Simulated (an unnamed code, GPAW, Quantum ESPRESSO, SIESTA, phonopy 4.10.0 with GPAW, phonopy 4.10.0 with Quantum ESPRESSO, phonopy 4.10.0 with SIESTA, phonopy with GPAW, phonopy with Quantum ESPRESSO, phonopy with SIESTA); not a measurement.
# LiCdI3 (Pm-3m): zone-centre modes from displaced atoms

Is this structure of LiCdI3 (Pm-3m) stable at the zone centre, and do the programs agree?

Program: Quantum ESPRESSO 7.5. Level of theory: DFT LDA, plane waves, GBRV ultrasoft pseudopotentials (first level). Results are calculated unless marked as measured.

Report form: the programs' logs are mostly left out.

The structure was built from a prototype and need not be the compound's stable phase.

## (1) Set-up

Symmetry: Pm-3m, No. 221, cubic system. The conventional cell has a = 6.174 Å, b = 6.174 Å, c = 6.174 Å, α = 90.00°, β = 90.00°, γ = 90.00°. Li has 12 I at 4.37 Å nearest. Nearest to Cd lie 6 I at 3.09 Å. I has 2 Cd at 3.09 Å nearest. Farther neighbours and most contacts between anions are not listed.

## (2) A first look

A cheap run with smearing and empty bands tells whether the crystal has a gap, which sets the smearing width and the k meshes later on.

This step: DFT LDA, scalar-relativistic, plane waves, PAW; PAW set soft_1 (unnamed code).

Contents of input.yaml:

```yaml
crystal:
  lattice:
    - [6.174, 0.0, 0.0]
    - [0.0, 6.174, 0.0]
    - [0.0, 0.0, 6.174]
  atoms:
    - { symbol: Li, position: [0.0, 0.0, 0.0] }
    - { symbol: Cd, position: [0.5, 0.5, 0.5] }
    - { symbol: I, position: [0.5, 0.5, 0.0] }
    - { symbol: I, position: [0.5, 0.0, 0.5] }
    - { symbol: I, position: [0.0, 0.5, 0.5] }
kpoints:
  mp_grid: { grid: [4, 4, 4] }
hamiltonian:
  xc: lda
  pseudopotentials: { kind: paw, paw: { folder: soft_1 }, xc_functional: pbe }
scf:
  occupations: { method: gaussian, width: 0.1 }
output:
  forces: true
  stress: true
  eigenvalues: true
```

Command:

```bash
$ dft run input.yaml --threads 4 --pin off --max-ram 9216MiB --backend cpu --events-out ev --progress --plain --runs-dir out
```

It took 2.5 s on 4 threads of Arm Neoverse V1, shared host; peak memory 0.55 GiB; 7.8 s of CPU time.

Numbers from this step:

```
pressure          : -3.311 GPa
volume per atom   : 47.07 Å³
gap on the k-mesh : 0 eV
```

No gap opens on this mesh, so smearing is kept; the start stands at -3.3 GPa.

## (3) Relaxing the cell, Quantum ESPRESSO LDA

A level has its own equilibrium cell, which is sought here; levels that aren't relaxed below take the first one's cell. Plane waves with GBRV ultrasoft potentials: the basis doesn't move with the atoms and converges with the cutoff.

This step: DFT LDA, plane waves, GBRV ultrasoft pseudopotentials (Quantum ESPRESSO 7.5).

Contents of relax.py:

```python
import os
import numpy as np
from ase.io import read, write
from ase.calculators.espresso import Espresso, EspressoProfile
from ase.constraints import FixSymmetry
from ase.optimize import BFGS
from ase.filters import FrechetCellFilter

def calculator(label):
    return Espresso(profile=EspressoProfile(command='mpirun -n 4 pw.x -nk 4', pseudo_dir=os.path.abspath('pseudo')), directory=label,
                    pseudopotentials={'Li': 'Li.upf', 'Cd': 'Cd.upf', 'I': 'I.upf'}, kpts=(6, 6, 6),
                    input_data=dict(ecutwfc=61.0, ecutrho=366.0, occupations='smearing', smearing='fd', degauss=0.00735, conv_thr=1e-10,
                                    mixing_beta=0.7, electron_maxstep=200, tprnfor=True, tstress=True))

atoms = read('POSCAR')
atoms.set_constraint(FixSymmetry(atoms, symprec=1e-3))
atoms.calc = calculator('relax')
opt = BFGS(FrechetCellFilter(atoms), trajectory='relax.traj')
if not opt.run(fmax=0.002, steps=80):
    raise RuntimeError('relaxation not converged')
print('cell', atoms.cell.cellpar().round(4), 'volume per atom', round(atoms.get_volume() / len(atoms), 4))
```

Contents of POSCAR:

```
Li Cd I 
 1.0000000000000000
     6.1740000000000004    0.0000000000000000    0.0000000000000000
     0.0000000000000000    6.1740000000000004    0.0000000000000000
     0.0000000000000000    0.0000000000000000    6.1740000000000004
 Li  Cd  I  
   1   1   3
Direct
  0.0000000000000000  0.0000000000000000  0.0000000000000000
  0.4999999999999999  0.4999999999999999  0.4999999999999999
  0.4999999999999999  0.4999999999999999  0.0000000000000000
  0.4999999999999999  0.0000000000000000  0.4999999999999999
  0.0000000000000000  0.4999999999999999  0.4999999999999999
```

Command:

```bash
$ python relax.py
```

Relaxation path:

| step | energy less that of the first step (eV) | volume (Å³) |
| --- | --- | --- |
| 1 | 0.0000 | 235.34 |
| 2 | -0.0404 | 233.34 |
| 3 | -0.4676 | 206.95 |
| 4 | -0.5457 | 183.55 |
| 5 | -0.5671 | 189.94 |
| 6 | -0.5665 | 189.18 |

| conventional cell, symmetrised | before | after | change |
| --- | --- | --- | --- |
| a (Å) | 6.174 | 5.741 | -7.0 % |
| b (Å) | 6.174 | 5.741 | -7.0 % |
| c (Å) | 6.174 | 5.741 | -7.0 % |
| volume (Å³/atom) | 47.07 | 37.84 | -19.6 % |

Final coordinates:

```
CELL_PARAMETERS angstrom
5.74061 0.00000 0.00000
0.00000 5.74061 0.00000
0.00000 0.00000 5.74061
ATOMIC_POSITIONS crystal
Li 0.00000 0.00000 0.00000
Cd 0.50000 0.50000 0.50000
I 0.50000 0.50000 0.00000
I 0.50000 0.00000 0.50000
I 0.00000 0.50000 0.50000
```

Numbers from this step:

| Quantity | Value |
| --- | --- |
| volume per atom | 37.84 Å³ |

The cutoff is raised for this step, since the stress converges more slowly than the forces and a low one would shrink the cell.

## (4) Displaced cells, Quantum ESPRESSO LDA (own cell)

At the zone centre all cells move alike, so single atoms of the unit cell are moved, by 0.02 Å along the few directions that symmetry leaves unlike.

Contents of forces.py:

```python
import os
import numpy as np
from ase.io import read, write
from ase.calculators.espresso import Espresso, EspressoProfile
from glob import glob

def calculator(label):
    return Espresso(profile=EspressoProfile(command='mpirun -n 4 pw.x -nk 4', pseudo_dir=os.path.abspath('pseudo')), directory=label,
                    pseudopotentials={'Li': 'Li.upf', 'Cd': 'Cd.upf', 'I': 'I.upf'}, kpts=(6, 6, 6),
                    input_data=dict(ecutwfc=45.0, ecutrho=270.0, occupations='smearing', smearing='fd', degauss=0.00735, conv_thr=1e-10,
                                    mixing_beta=0.7, electron_maxstep=200, tprnfor=True, tstress=False))

forces = []
for name in sorted(glob('POSCAR-*')):
    atoms = read(name, format='vasp')
    atoms.calc = calculator(name.replace('POSCAR', 'disp'))
    forces.append(atoms.get_forces())
    print(name, 'energy', round(atoms.get_potential_energy(), 6), 'eV  largest force', round(float(abs(forces[-1]).max()), 5), 'eV/A', flush=True)
np.save('forces.npy', np.array(forces))
```

Contents of POSCAR:

```
Li Cd I 
 1.0000000000000000
     5.7406104999999990    0.0000000000000000    0.0000000000000000
     0.0000000000000000    5.7406104999999990    0.0000000000000000
     0.0000000000000000    0.0000000000000000    5.7406104999999990
 Li  Cd  I  
   1   1   3
Direct
  0.0000000000000000  0.0000000000000000  0.0000000000000000
  0.5000000000000000  0.5000000000000000  0.5000000000000000
  0.5000000000000000  0.5000000000000000  0.0000000000000000
  0.5000000000000000  0.0000000000000000  0.5000000000000000
  0.0000000000000000  0.5000000000000000  0.5000000000000000
```

Contents of displace.py:

```python
import phonopy
from phonopy.interface.calculator import read_crystal_structure, write_supercells_with_displacements

cell, info = read_crystal_structure('POSCAR', interface_mode='vasp')
ph = phonopy.Phonopy(cell, supercell_matrix=[1, 1, 1], primitive_matrix='P')
ph.generate_displacements(distance=0.02)
write_supercells_with_displacements('vasp', ph.supercell, ph.supercells_with_displacements)
ph.save('phonopy_disp.yaml')
print(len(ph.supercells_with_displacements), 'displaced supercells of', len(ph.supercell), 'atoms')
```

Command:

```bash
$ python displace.py
$ python forces.py
```

The largest force components lie between 0.014 and 0.085 eV/Å. The forces are taken at 45 Ry, well under the cutoff of the relaxation, so they carry a larger basis error.

## (5) Force constants by phonopy, Quantum ESPRESSO LDA (own cell)

Forces over shifts give the constants, symmetry fills in the rest, and the drift of the forces is removed so that the acoustic modes vanish at Γ.

Contents of phonons.py:

```python
import numpy as np
import phonopy

ph = phonopy.load('phonopy_disp.yaml', produce_fc=False, is_nac=False)
f = np.load('forces.npy')
ph.forces = f - f.mean(axis=1, keepdims=True)
ph.produce_force_constants()
ph.symmetrize_force_constants()
ph.run_qpoints([[0, 0, 0]])
print('THz', np.round(ph.qpoints.frequencies[0], 3))
ph.set_irreps([0, 0, 0], degeneracy_tolerance=0.05)
ph.show_irreps()
```

Command:

```bash
$ python phonons.py
```

Worked out from the results:

| Item | Value |
| --- | --- |
| highest optical zone-centre mode (no LO-TO term) | 142.6 cm⁻¹ |
| lowest optical zone-centre mode | -167.2 cm⁻¹ |

No LO-TO term; unit eigenvectors of the mass-weighted matrix. The modes at Γ (shares of kinetic energy by element, %) (negative means imaginary):

| mode | frequency (cm⁻¹) | symmetry | Li % | Cd % | I % |
| --- | --- | --- | --- | --- | --- |
| 1 | -167.2 | T1u | 96 | 0 | 3 |
| 2 | -167.2 | T1u | 96 | 0 | 3 |
| 3 | -167.2 | T1u | 96 | 0 | 3 |
| 4 | -32.7 | T2u | 0 | 0 | 100 |
| 5 | -32.7 | T2u | 0 | 0 | 100 |
| 6 | -32.7 | T2u | 0 | 0 | 100 |
| 7 | 0.0 | T1u | 1 | 22 | 76 |
| 8 | 0.0 | T1u | 1 | 22 | 76 |
| 9 | 0.0 | T1u | 1 | 22 | 76 |
| 10 | 18.5 | T1u | 2 | 44 | 54 |
| 11 | 18.5 | T1u | 2 | 44 | 54 |
| 12 | 18.5 | T1u | 2 | 44 | 54 |
| 13 | 142.6 | T1u | 0 | 34 | 66 |
| 14 | 142.6 | T1u | 0 | 34 | 66 |
| 15 | 142.6 | T1u | 0 | 34 | 66 |

Displacements in mode 3 (-167.2 cm⁻¹), the largest set to 1:
```
Li1  1.00  0.00  0.00
Cd2  0.01  0.00  0.00
I3  -0.03  0.00  0.00
I4  -0.03  0.00  0.00
I5   0.00  0.00  0.00
```

Displacements in mode 5 (-32.7 cm⁻¹), the largest set to 1:
```
Li1  0.00  0.00  0.00
Cd2  0.00  0.00  0.00
I3   0.03 -0.12  0.00
I4  -0.03  0.00 -1.00
I5   0.00  0.12  1.00
```

The lowest optical mode at Γ is imaginary, 167i cm⁻¹.

## (6) Forces on displaced atoms, GPAW LDA

Plane waves don't move with the atoms and converge with the cutoff; the PAW setups add fixed atomic parts.

This step: DFT LDA, scalar-relativistic, plane waves, GPAW PAW setups (GPAW 26.7.0).

Contents of forces.py:

```python
import os
import numpy as np
from ase.io import read, write
from gpaw import GPAW, PW, FermiDirac
from glob import glob
from ase.parallel import parprint, world

def calculator(label):
    return GPAW(mode=PW(650), xc='LDA', kpts={'size': (6, 6, 6), 'gamma': True}, occupations=FermiDirac(0.1),
                convergence={'forces': 1e-4, 'density': 1e-7}, maxiter=200, txt=label + '.txt')

forces = []
for name in sorted(glob('POSCAR-*')):
    atoms = read(name, format='vasp')
    atoms.calc = calculator(name.replace('POSCAR', 'disp'))
    forces.append(atoms.get_forces())
    parprint(name, 'energy', round(atoms.get_potential_energy(), 6), 'eV  largest force', round(float(abs(forces[-1]).max()), 5), 'eV/A', flush=True)
if world.rank == 0:
    np.save('forces.npy', np.array(forces))
```

POSCAR is that of step 4.

displace.py is that of step 4.

Command:

```bash
$ python displace.py
$ mpirun -n 4 gpaw python forces.py
```

Numbers from this step:

- net force left over, by displaced cell: 0, 0, 0 eV/Å

The largest force components lie between 0.014 and 0.084 eV/Å.

## (7) From forces to phonons, GPAW LDA

phonons.py is that of step 5.

Command:

```bash
$ python phonons.py
```

Worked out from the results:

| Item | Value |
| --- | --- |
| highest optical zone-centre mode (no LO-TO term) | 141.2 cm⁻¹ |
| lowest optical zone-centre mode | -167.5 cm⁻¹ |

No LO-TO term; unit eigenvectors of the mass-weighted matrix. Modes at Γ, with each element's share of the kinetic energy (negative means imaginary):

| mode | frequency (cm⁻¹) | symmetry | Li % | Cd % | I % |
| --- | --- | --- | --- | --- | --- |
| 1 | -167.5 | T1u | 96 | 0 | 3 |
| 2 | -167.5 | T1u | 96 | 0 | 3 |
| 3 | -167.5 | T1u | 96 | 0 | 3 |
| 4 | -32.5 | T2u | 0 | 0 | 100 |
| 5 | -32.5 | T2u | 0 | 0 | 100 |
| 6 | -32.5 | T2u | 0 | 0 | 100 |
| 7 | 0.0 | T1u | 1 | 22 | 76 |
| 8 | 0.0 | T1u | 1 | 22 | 76 |
| 9 | 0.0 | T1u | 1 | 22 | 76 |
| 10 | 19.7 | T1u | 2 | 44 | 54 |
| 11 | 19.7 | T1u | 2 | 44 | 54 |
| 12 | 19.7 | T1u | 2 | 44 | 54 |
| 13 | 141.2 | T1u | 0 | 33 | 67 |
| 14 | 141.2 | T1u | 0 | 33 | 67 |
| 15 | 141.2 | T1u | 0 | 33 | 67 |

Displacements in mode 1 (-167.5 cm⁻¹), the largest set to 1:
```
Li1  1.00  0.00  0.00
Cd2  0.01  0.00  0.00
I3  -0.03  0.00  0.00
I4  -0.03  0.00  0.00
I5   0.00  0.00  0.00
```

Displacements in mode 15 (141.2 cm⁻¹), the largest set to 1:
```
Li1 -0.12  0.00  0.00
Cd2 -0.77  0.00  0.00
I3  -0.16  0.00 -0.01
I4  -0.16  0.00  0.00
I5   1.00  0.00  0.00
```

The highest optical mode goes from 142.6 cm⁻¹ in the first level to 141.2 cm⁻¹ in the same cell.

## (8) The two compared: Quantum ESPRESSO LDA GBRV ultrasoft 45 (own cell) and GPAW LDA 650

Modes are matched by rank at each shared wavevector, so modes of unlike symmetry can be paired where their order differs.

Numbers from this step:

```yaml
root_mean_square_difference: 0.92 cm⁻¹
largest_difference: 1.32 cm⁻¹
```

Mode numbers are those of the first run; the acoustic modes at Γ are left out. Frequencies side by side, by row:

| q (reciprocal lattice) | mode | Quantum ESPRESSO LDA GBRV ultrasoft 45 (own cell) (cm⁻¹) | GPAW LDA 650 (cm⁻¹) |
| --- | --- | --- | --- |
| 0 0 0 | 1 | -167.2 | -167.5 |
| 0 0 0 | 2 | -167.2 | -167.5 |
| 0 0 0 | 3 | -167.2 | -167.5 |
| 0 0 0 | 4 | -32.69 | -32.54 |
| 0 0 0 | 5 | -32.69 | -32.54 |
| 0 0 0 | 6 | -32.69 | -32.54 |
| 0 0 0 | 10 | 18.5 | 19.72 |
| 0 0 0 | 11 | 18.5 | 19.72 |
| 0 0 0 | 12 | 18.5 | 19.72 |
| 0 0 0 | 13 | 142.6 | 141.2 |
| 0 0 0 | 14 | 142.6 | 141.2 |
| 0 0 0 | 15 | 142.6 | 141.2 |

The largest difference on the solved modes is 1.32 cm⁻¹, 0.79 % of the first level's largest frequency in size.

## (9) Displaced cells, SIESTA LDA SZP

Strictly confined atomic orbitals (SZP) keep the basis small; forces then carry an error of the basis and a ripple from the real-space grid.

This step: DFT LDA, numerical atomic orbitals (SZP), PseudoDojo norm-conserving pseudopotentials converted to PSML (SIESTA 5.4.2).

Contents of forces.py:

```python
import os
import numpy as np
from ase.io import read, write
from ase.units import Rydberg
from ase.calculators.siesta import Siesta
from ase.calculators.siesta.parameters import Species
from glob import glob

def calculator(label):
    return Siesta(label='siesta', directory=label, command='mpirun -n 4 siesta < PREFIX.fdf > PREFIX.out', xc='PW92', basis_set='SZP',
                  energy_shift=0.002 * Rydberg, mesh_cutoff=800 * Rydberg, spin='non-polarized', pseudo_path=os.path.abspath('pseudo'), symlink_pseudos=True,
                  species=[Species(symbol=e, basis_set='SZP', pseudopotential=e + '.psml') for e in ['Li', 'Cd', 'I']],
                  fdf_arguments={'kgrid.MonkhorstPack': ['6 0 0 0.0', '0 6 0 0.0', '0 0 6 0.0'], 'SCF.DM.Tolerance': 1e-6, 'MaxSCFIterations': 200, 'SCF.MustConverge': True,
                                 'ElectronicTemperature': '0.1 eV', 'SCF.Mixer.Weight': 0.2, 'SCF.Mixer.History': 8, 'Diag.ParallelOverK': True, 'PAO.Polarization.NonPerturbative': True,
                                 'Grid.CellSampling': ['0.5 0.5 0.0', '0.5 0.0 0.5', '0.0 0.5 0.5']})

forces = []
for name in sorted(glob('POSCAR-*')):
    atoms = read(name, format='vasp')
    atoms.calc = calculator(name.replace('POSCAR', 'disp'))
    forces.append(atoms.get_forces())
    print(name, 'energy', round(atoms.get_potential_energy(), 6), 'eV  largest force', round(float(abs(forces[-1]).max()), 5), 'eV/A', flush=True)
np.save('forces.npy', np.array(forces))
```

POSCAR is that of step 6.

displace.py is that of step 6.

Command:

```bash
$ python displace.py
$ python forces.py
```

Worked out from the results:

```yaml
net_force_left_over_by_displaced_cell: 1.00e-5, 6.00e-5, 1.00e-5 eV/Å
```

The largest force components lie between 0.012 and 0.11 eV/Å.

## (10) From forces to phonons, SIESTA LDA SZP

phonons.py is that of step 7.

Command:

```bash
$ python phonons.py
```

Worked out from the results:

- highest optical zone-centre mode (no LO-TO term): 159.6 cm⁻¹
- lowest optical zone-centre mode: -159.4 cm⁻¹

No LO-TO term; unit eigenvectors of the mass-weighted matrix. Modes at Γ, with each element's share of the kinetic energy (negative means imaginary):

| mode | frequency (cm⁻¹) | symmetry | Li % | Cd % | I % |
| --- | --- | --- | --- | --- | --- |
| 1 | -159.4 | T1u | 96 | 0 | 4 |
| 2 | -159.4 | T1u | 96 | 0 | 4 |
| 3 | -159.4 | T1u | 96 | 0 | 4 |
| 4 | -37.2 | T2u | 0 | 0 | 100 |
| 5 | -37.2 | T2u | 0 | 0 | 100 |
| 6 | -37.2 | T2u | 0 | 0 | 100 |
| 7 | -22.2 | T1u | 3 | 43 | 55 |
| 8 | -22.2 | T1u | 3 | 43 | 55 |
| 9 | -22.2 | T1u | 3 | 43 | 55 |
| 10 | 0.0 | T1u | 1 | 22 | 76 |
| 11 | 0.0 | T1u | 1 | 22 | 76 |
| 12 | 0.0 | T1u | 1 | 22 | 76 |
| 13 | 159.6 | T1u | 0 | 35 | 65 |
| 14 | 159.6 | T1u | 0 | 35 | 65 |
| 15 | 159.6 | T1u | 0 | 35 | 65 |

Displacements in mode 1 (-159.4 cm⁻¹), the largest set to 1:
```
Li1  0.00  0.31  1.00
Cd2  0.00  0.00  0.01
I3   0.00 -0.01  0.00
I4   0.00  0.00 -0.03
I5   0.00 -0.01 -0.03
```

Displacements in mode 13 (159.6 cm⁻¹), the largest set to 1:
```
Li1 -0.14  0.00  0.00
Cd2 -0.79  0.01  0.01
I3  -0.15  0.00 -0.01
I4  -0.15 -0.01  0.00
I5   1.00  0.00  0.00
```

The highest optical mode goes from 143 cm⁻¹ in the first level to 160 cm⁻¹ in the same cell.

## (11) Side by side: Quantum ESPRESSO LDA GBRV ultrasoft 45 (own cell) and SIESTA LDA SZP

Worked out from the results:

- root-mean-square difference: 22.5 cm⁻¹
- largest difference: 40.69 cm⁻¹

Optical modes, paired by symmetry label. Frequencies side by side, by row:

| q (reciprocal lattice) | mode | Quantum ESPRESSO LDA GBRV ultrasoft 45 (own cell) (cm⁻¹) | SIESTA LDA SZP (cm⁻¹) |
| --- | --- | --- | --- |
| 0 0 0 | 1 | -167.2 | -159.4 |
| 0 0 0 | 2 | -167.2 | -159.4 |
| 0 0 0 | 3 | -167.2 | -159.4 |
| 0 0 0 | 4 | -32.69 | -37.23 |
| 0 0 0 | 5 | -32.69 | -37.23 |
| 0 0 0 | 6 | -32.69 | -37.23 |
| 0 0 0 | 10 | 18.5 | -22.19 |
| 0 0 0 | 11 | 18.5 | -22.19 |
| 0 0 0 | 12 | 18.5 | -22.19 |
| 0 0 0 | 13 | 142.6 | 159.6 |
| 0 0 0 | 14 | 142.6 | 159.6 |
| 0 0 0 | 15 | 142.6 | 159.6 |

The largest difference on the solved modes is 40.7 cm⁻¹, 24 % of the first level's largest frequency in size, on a mode that goes from 18 to 22i cm⁻¹.

## (12) All levels side by side

Results are set side by side.

Optical modes at the zone centre, no LO-TO term. Levels:

| level | volume (Å³/atom) | highest (cm⁻¹) | median (cm⁻¹) | lowest optical (cm⁻¹) | imaginary modes |
| --- | --- | --- | --- | --- | --- |
| Quantum ESPRESSO LDA GBRV ultrasoft 45 (own cell) | 37.84 | 142.6 | -7.1 | -167.2 | 6 |
| GPAW LDA 650 | 37.84 | 141.2 | -6.4 | -167.5 | 6 |
| SIESTA LDA SZP | 37.84 | 159.6 | -29.7 | -159.4 | 9 |

The highest mode spans 141.2 to 159.6 cm⁻¹ over the rows.

## (13) Summary of results

```
space group after relaxation                                                       : Pm-3m
highest and lowest optical mode, Quantum ESPRESSO LDA GBRV ultrasoft 45 (own cell) : 143 and -167 cm⁻¹
highest and lowest optical mode, GPAW LDA 650                                      : 141 and -168 cm⁻¹
highest and lowest optical mode, SIESTA LDA SZP                                    : 160 and -159 cm⁻¹
highest optical zone-centre mode (no LO-TO term) (first level)                     : 142.6 cm⁻¹
```

What this shows: With Quantum ESPRESSO LDA the optical modes of LiCdI3 at the zone centre run from 167i to 143 cm⁻¹, so the structure is a saddle point at this level. In the first level's cell, GPAW LDA 650 misses Quantum ESPRESSO LDA GBRV ultrasoft 45 by 0.55 %, and SIESTA LDA SZP, the farthest, misses it by 13 % of its largest frequency in size (root mean square). GPAW LDA 650 and SIESTA LDA SZP stand 14 % apart by the same measure. Imaginary modes count as negative numbers here; near zero a small change of the force constants moves a frequency far, so these shares overstate differences in soft modes and another measure could rank the levels otherwise. Where modes are paired by rank, a crossing of modes can hide larger changes than these shares show. Every level has imaginary modes at the zone centre, so this structure is a saddle point. These are harmonic frequencies at zero temperature: anharmonic shifts and linewidths and thermal expansion are left out. Spin-orbit coupling is left out, which can matter for the heavy elements here. The functional closes or nearly closes the gap here, so the crystal was run with smearing as for a metal, whatever it is in nature. The unnamed code's run uses PAW files made for PBE under another functional. The structure is a hypothetical one, built on a prototype. The electrons are smeared by 0.1 eV in the forces, which acts like an electron temperature; in a metal or semimetal, modes can move by several per cent with it and with the k mesh.

[Host names and launcher messages were left out of these logs when they were recorded.]

[Logs are printed without paths, hosts, clocks, repeated set-up lines and the standing remarks that a program may print on its own settings, such as how far it seeks lower states.]

[Hosts, paths, dates, database ids (printed as entryN), source tags and the programs' standing remarks are cut or masked in the printed files.]
